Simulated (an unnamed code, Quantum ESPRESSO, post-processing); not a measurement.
# Ballistic transmission: O₂ in line between two W chains, part 4 of 4

How well does the junction conduct in the ballistic limit? It is: O₂ in line between two W chains.

Quantum ESPRESSO 7.5; plane-wave DFT, PBE, JTH PAW pseudopotentials; cross-check by the unnamed code with PAW datasets.

So far. Step 3 (Transmission with pwcond.x): The run is unpolarised; a magnetic state was not tried, may lie lower and would change T. Step 3 (Transmission with pwcond.x): At no point does T exceed the number of channels.

## (5) The same in the unnamed code

A second code with its own PAW datasets, on the same atoms.

Level of this step: plane-wave DFT, PBE, unnamed-code PAW (unnamed code).

Input file input.yaml:

```yaml
crystal:
  lattice:
    - [7.5, 0.0, 0.0]
    - [0.0, 7.5, 0.0]
    - [0.0, 0.0, 33.8256]
  atoms:
    - { symbol: W, position: [0.5, 0.5, 0.0] }
    - { symbol: W, position: [0.5, 0.5, 0.0665176671] }
    - { symbol: W, position: [0.5, 0.5, 0.1330353342] }
    - { symbol: W, position: [0.5, 0.5, 0.1995530013] }
    - { symbol: W, position: [0.5, 0.5, 0.2660706684] }
    - { symbol: W, position: [0.5, 0.5, 0.3325883355] }
    - { symbol: W, position: [0.5, 0.5, 0.3991060026] }
    - { symbol: O, position: [0.5, 0.5, 0.4475249515] }
    - { symbol: O, position: [0.5, 0.5, 0.4859573814] }
    - { symbol: W, position: [0.5, 0.5, 0.5343763304] }
    - { symbol: W, position: [0.5, 0.5, 0.6008939974] }
    - { symbol: W, position: [0.5, 0.5, 0.6674116645] }
    - { symbol: W, position: [0.5, 0.5, 0.7339293316] }
    - { symbol: W, position: [0.5, 0.5, 0.8004469987] }
    - { symbol: W, position: [0.5, 0.5, 0.8669646658] }
    - { symbol: W, position: [0.5, 0.5, 0.9334823329] }
kpoints:
  mp_grid: { grid: [1, 1, 4] }
hamiltonian:
  xc: pbe
scf:
  occupations: { method: fermi_dirac, width: 0.1 }
  convergence: { dr2_threshold: 1.0e-08 }
output:
  transmission:
    leads: [[0, 1]]
    e_range: [-2.0, 2.0]
    de: 0.05
    kmesh: [1, 1]
    reduced_basis: true
  write_potential: true
  write_density: true
  volumetric_format: npy
```

On the command line:

```
dft run input.yaml --threads 4 --pin off --max-ram 8192MiB --backend cpu --events-out ev --progress --plain --runs-dir out
```

Numbers of over 12 decimals in the logs are rounded to 6 here.

The log of the run:

```text
Engine: dft, aarch64-unknown-linux-gnu
Pseudopotentials: kind: paw
Pseudopotential: W, paw, valence charge 14, recommended cutoff 420 eV (normal), W.paw
Pseudopotential: O, paw, valence charge 6, recommended cutoff 420 eV (normal), O.paw
Functional definition: PBE
  parameter kappa = 0.804
  parameter beta = 0.066725
  exchange = pbe_x(kappa = kappa, mu = beta*pi^2/3)
  correlation = pbe_c(beta = beta)
Crystal: 16 atoms, lattice volume = 1902.690 Å³
Basis set: ecut = 420 eV, 37249 PW (Γ)
Bands: 125, of which v1, the nominal top of the filled ones, is band 104 counted from 1 (103 counted from 0)
Symmetry: 16 space group operations
Space group: P4/mmm (ITA 123), of the structure as read, at distance tolerance 1.2e-4 Å
k-points: 3 of 4
Non-local potential: W, projectors of the file, l = 0: 3, l = 1: 2, l = 2: 2, l = 3: 1
Non-local potential: O, projectors of the file, l = 0: 2, l = 1: 2, l = 2: 1
PAW form: soft (Blöchl's): semilocal exchange-correlation on the pseudo side does not see the compensation charge
PAW one-centre angular grid: W, 590 points (default); XC on 64 Gauss nodes
PAW one-centre angular grid: O, 110 points (default); XC on 64 Gauss nodes
Initial density: superposition of atomic densities (neutral atoms: chi_scale 0, normalization atom), corrected by the library's trained network
Initial wavefunctions: pseudopotential atomic-orbital guess
Functional: x = pbe(κ = 0.804, μ = 0.219515), c = pbe(β = 0.066725)
SCF iter   1: F=—  HF=-146436.249378 eV  |F-HF|=—  |Δ(HF+E_count)|=         —  Δρ=9.98e-3  dr2=1.97e1  ethr=1.77e-3  ⟨swp⟩=7.3  Hψ=1406  notcnv=0
preconditioner: auto → LDOS  [metal: Δε(μ)=0.048 eV  Ē_g=3.142 eV  σ=0.100 eV  W_gap=0.12  n_scr=216 (ndim 8)  ℏωp=8.2 eV  f_vac=0.641  D(μ)=33.10/eV (n_scr^D=174)  β→1.0]
SCF iter   2: F=—  HF=-146436.690361 eV  |F-HF|=—  |Δ(HF+E_count)|=   4.41e-1  Δρ=4.66e-3  dr2=7.45e-1  ethr=1.77e-3  ⟨swp⟩=2.3  Hψ=634  notcnv=0
SCF iter   3: F=—  HF=-146436.639797 eV  |F-HF|=—  |Δ(HF+E_count)|=   5.06e-2  Δρ=3.39e-3  dr2=4.11e-1  ethr=3.58e-4  ⟨swp⟩=2.3  Hψ=710  notcnv=0
SCF iter   4: F=—  HF=-146436.553592 eV  |F-HF|=—  |Δ(HF+E_count)|=   8.62e-2  Δρ=6.47e-4  dr2=2.06e-2  ethr=1.98e-4  ⟨swp⟩=3.0  Hψ=670  notcnv=0
SCF iter   5: F=—  HF=-146436.552472 eV  |F-HF|=—  |Δ(HF+E_count)|=   1.12e-3  Δρ=1.56e-4  dr2=1.03e-3  ethr=9.90e-6  ⟨swp⟩=2.0  Hψ=562  notcnv=0
SCF iter   6: F=—  HF=-146436.552839 eV  |F-HF|=—  |Δ(HF+E_count)|=   3.68e-4  Δρ=7.47e-5  dr2=2.02e-4  ethr=4.95e-7  ⟨swp⟩=2.0  Hψ=502  notcnv=0
SCF iter   7: F=—  HF=-146436.552917 eV  |F-HF|=—  |Δ(HF+E_count)|=   7.79e-5  Δρ=2.90e-5  dr2=5.12e-5  ethr=9.69e-8  ⟨swp⟩=2.0  Hψ=502  notcnv=0
SCF iter   8: F=—  HF=-146436.552921 eV  |F-HF|=—  |Δ(HF+E_count)|=   3.91e-6  Δρ=1.29e-5  dr2=8.59e-6  ethr=2.46e-8  ⟨swp⟩=2.0  Hψ=526  notcnv=0
SCF iter   9: F=—  HF=-146436.551521 eV  |F-HF|=—  |Δ(HF+E_count)|=   1.40e-3  Δρ=4.68e-6  dr2=1.28e-6  ethr=4.13e-9  ⟨swp⟩=2.0  Hψ=549  notcnv=0
SCF iter  10: F=—  HF=-146436.551521 eV  |F-HF|=—  |Δ(HF+E_count)|=   9.16e-8  Δρ=1.86e-6  dr2=1.19e-7  ethr=6.15e-10  ⟨swp⟩=2.0  Hψ=495  notcnv=0
SCF iter  11: F=—  HF=-146436.551521 eV  |F-HF|=—  |Δ(HF+E_count)|=   3.51e-8  Δρ=7.64e-7  dr2=4.20e-8  ethr=5.72e-11  ⟨swp⟩=2.0  Hψ=518  notcnv=0
SCF iter  12: F=-146436.551521 eV  HF=-146436.551521 eV  |F-HF|=2.76e-9  |Δ(HF+E_count)|=   1.22e-8  Δρ=2.78e-7  dr2=4.48e-9  ethr=4.81e-12  ⟨swp⟩=2.3  Hψ=927  notcnv=0
SCF 1 converged in 12 iterations: F = -146436.551521 eV  dr2 = 4.48e-9
  greatest PAW one-centre occupation: 0.999 electrons in one spin orbital (limit 2), on the W atom at site 12 (counted from 0), in its partial waves of l = 0
transmission: 42 of 252 steps passed
transmission: 84 of 252 steps passed
[...]
transmission: 252 of 252 steps passed
WARN: The output density's exchange-correlation potential varies sharply where the density is thin. Do not read a vacuum level from v_tot or v_xc, or from such a field of the output density. On a cell that repeats whose density bears no net charge and no dipole along the vacuum's axis use v_es (v_loc + v_h of the components); under efield.dipole_correction with no amplitude use v_es + v_field, which holds any externa [...]
SCF converged after 12 iterations
Free energy (F): -146436.551521 eV
Harris-Foulkes:  -146436.551521 eV  (|F-HF|=2.76e-9)
Internal energy: -146435.503538 eV  (E = F + TS)
E sigma→0 (E₀):  -146436.027530 eV
Entropy (-TS):   -1.047983 eV (-65.499 meV/atom)
Fermi energy:    -1.319911 eV
--- Per-component energies (eV) ---
  E_band       = -5840.730966
  E_kinetic    = 6622.337401
  E_local      = -44069.378837  (includes V_loc(G=0)·N_el)
  E_nonlocal   = 194.596553
  E_hartree    = 18346.417929
  E_xc         = -3814.473180
  E_vxc        = -3437.341250  (∫ρ·V_xc dr)
  E_paw        = -120213.563437  (= ΣΔE_a)
  E_vpaw       = -1843.788778  (= ΣTr[D̂ρ^β])
  E_aug_tail   = 0.004017  (compensation charges beyond the density's cutoff)
  E_ewald      = -3501.443983
  E_smearing   = -1.047983  (= −TS)
  E_closure    = 0.000000  (closes the sum)
  Σ components = -146436.551521   (vs F -146436.551521, Δ=0.00e0)
--- Band table (eV) ---
  k-point 0: bands = [... 100 lower, -1.5637, -1.4645, -1.3732, -1.3532, -1.2049, -1.2049, -1.1553, -1.1362, ... 17 higher]
  k-point 1: bands = [... 100 lower, -1.5600, -1.4235, -1.3785, -1.3578, -1.3247, -1.3247, -1.1500, -1.1316, ... 17 higher]
  k-point 2: bands = [... 100 lower, -1.4792, -1.4459, -1.4459, -1.3837, -1.3623, -1.2974, -1.1448, -1.1271, ... 17 higher]
--- Transmission ---
  basis      : 497 plane waves across, 42 finite elements along
  points     : 1, standing for a mesh of 1 x 1
  energies   : 81 from -2.000000 to 2.000000 eV about the Fermi level, 0.050000 eV apart; the leads are filled to 0.000000 eV, and channels, transmission and decay are at 0.000000 eV
  crystal 0  : W1, at the sites [0, 1], period 2.2500 Å, over 31.50 Å; its Hamiltonian steps by up to 3.9 meV
    offset         : up to 0.0000 Å between an atom of the period and one for which it stands
    channels       : 6.000000e0 a spin
    conductance    : none, the energies end too early or step too widely for 300 K: set another output.transmission.e_range or a lower de, or, where they end at an eighth of basis.ecutwfc, a higher one
  junction   : crystal 0 to crystal 0, -0.43 to 31.15 Å
    transmission   : 1.152056e0 a spin
    error estimate : 5.533803e-5 a spin from the reduction of the transverse basis, at the most 1.273640e-4 at -0.750000 eV
    conductance    : none, the energies end too early or step too widely for 300 K: set another output.transmission.e_range or a lower de, or, where they end at an eighth of basis.ecutwfc, a higher one
```

Wall time 62 s (4 threads of Arm Neoverse V2, shared host); peak memory 3.5 GiB.

Numbers from this step:

| Item | Value |
| --- | --- |
| free energy | -146436.5515 eV |
| energy at zero smearing | -146436.0275 eV |
| smearing term TS | 1.048 eV |
| Fermi energy | -1.320 eV |
| symmetry operations | 16 |
| transmission at the Fermi level, one spin | 1.152 |
| step of the lead's Hamiltonian over a period | 3.9 meV |

Per spin. Table of transmission by energy, zero at the Fermi level:

```csv
energy (eV),transmission
-2.00,0.694
-1.90,0.750
-1.80,0.799
-1.70,0.843
-1.55,0.900
-1.45,0.933
-1.35,0.962
-1.25,0.987
-1.15,1.01
-1.05,1.03
-0.90,1.05
-0.80,1.06
-0.70,1.08
-0.60,1.09
-0.50,1.10
-0.40,1.12
-0.25,1.13
-0.15,1.14
-0.05,1.15
0.00,1.15
0.05,1.15
0.15,1.15
0.25,1.15
0.40,1.13
0.50,1.12
0.60,1.11
0.70,1.10
0.80,1.08
0.90,1.07
1.05,1.05
1.15,1.03
1.25,1.02
1.35,1.00
1.45,0.982
1.55,0.958
1.70,0.910
1.80,0.864
1.90,0.802
2.00,0.715
```

Per spin. Open channels against energy, zero at the Fermi level:

```csv
energy (eV),open channels
-2.00,4
-1.85,4
-1.70,4
-1.60,4
-1.45,4
-1.30,4
-1.15,4
-1.05,4
-0.90,4
-0.75,6
-0.60,6
-0.50,6
-0.35,6
-0.20,6
-0.05,6
0.00,6
0.05,6
0.20,6
0.35,6
0.50,6
0.60,6
0.75,6
0.90,6
1.05,6
1.15,6
1.30,6
1.45,6
1.60,6
1.70,6
1.85,6
2.00,4
```

The unnamed code finds T = 1.15 against pwcond's 1.16.

## (6) All levels side by side

All levels:

```csv
step,T at the Fermi level (per spin),conductance (G0),r.m.s. T(E) from the first,CPU time of the step (s),peak memory (GiB)
unnamed code,1.152,-,0,220.2,3.506
pwcond,1.163,1.163,0.03274,-,-
"pwcond, changed setting",1.164,1.164,0.03231,-,-
```

Per spin. Table of transmission by energy, zero at the Fermi level:

```csv
energy (eV),unnamed code,pwcond,"pwcond, changed setting"
-2.00,0.694,0.672,0.671
-1.90,0.750,0.734,0.733
-1.80,0.799,0.786,0.785
-1.70,0.843,0.831,0.830
-1.60,0.882,0.875,0.874
-1.50,0.917,0.917,0.916
-1.40,0.948,0.956,0.955
-1.20,0.998,1.02,1.02
-1.10,1.02,1.04,1.04
-1.00,1.03,1.06,1.06
-0.90,1.05,1.07,1.07
-0.80,1.06,1.03,1.03
-0.70,1.08,0.991,1.00
-0.60,1.09,1.21,1.21
-0.50,1.10,1.16,1.16
-0.40,1.12,1.16,1.16
-0.30,1.13,1.15,1.15
-0.20,1.14,1.18,1.18
-0.10,1.15,1.17,1.17
0.00,1.15,1.16,1.16
0.10,1.15,1.16,1.16
0.20,1.15,1.15,1.15
0.30,1.14,1.14,1.14
0.40,1.13,1.13,1.13
0.50,1.12,1.12,1.12
0.60,1.11,1.11,1.11
0.70,1.10,1.10,1.10
0.80,1.08,1.09,1.09
0.90,1.07,1.08,1.08
1.00,1.06,1.06,1.06
1.10,1.04,1.04,1.05
1.20,1.03,0.966,0.991
1.40,0.992,1.02,1.02
1.50,0.971,0.996,0.997
1.60,0.944,0.968,0.969
1.70,0.910,0.935,0.936
1.80,0.864,0.891,0.892
1.90,0.802,0.833,0.834
2.00,0.715,0.748,0.748
```

## (7) Worked from the printed numbers

G = 1.16 × 77.48 µS = 90.1 µS a cell, a resistance of 11.1 kΩ.

## (8) Outcome

```json
{
  "conductance from T at the Fermi level, a cell (G₀ = 2e²/h)": "1.16 G₀",
  "lead channels per spin": "6.00",
  "the same conductance by the unnamed code": "1.15 G₀"
}
```

In words: The junction conducts 1.16 G₀ a cell at the Fermi level (PBE, JTH PAW). At the Fermi level the junction passes 19 % of what the leads offer. At the Fermi level pwcond and the unnamed code differ by 0.95 %, a close match. Over -2 to 2 eV, T lies between 0.67 and 1.2 per spin. The geometry is as built, not relaxed, and the leads are short. The chain ran without spin polarisation; chains of d metals can be magnetic. Spin-orbit coupling is left out; depending on the atoms that carry the levels of interest, it can split and shift them by tenths of an eV to an eV or more.

[Logs are printed without paths, hosts, clocks, repeated set-up lines and the standing remarks that a program may print on its own settings, such as how far it seeks lower states.]

[Hosts, paths, dates, database ids (printed as entryN), source tags and the programs' standing remarks are cut or masked in the printed files.]

[Maps of the electrostatic potential energy from the unnamed code leave out the sawtooth potential of an applied field or a dipole correction, so their vacuum need not be flat; planar profiles and work functions include it.]
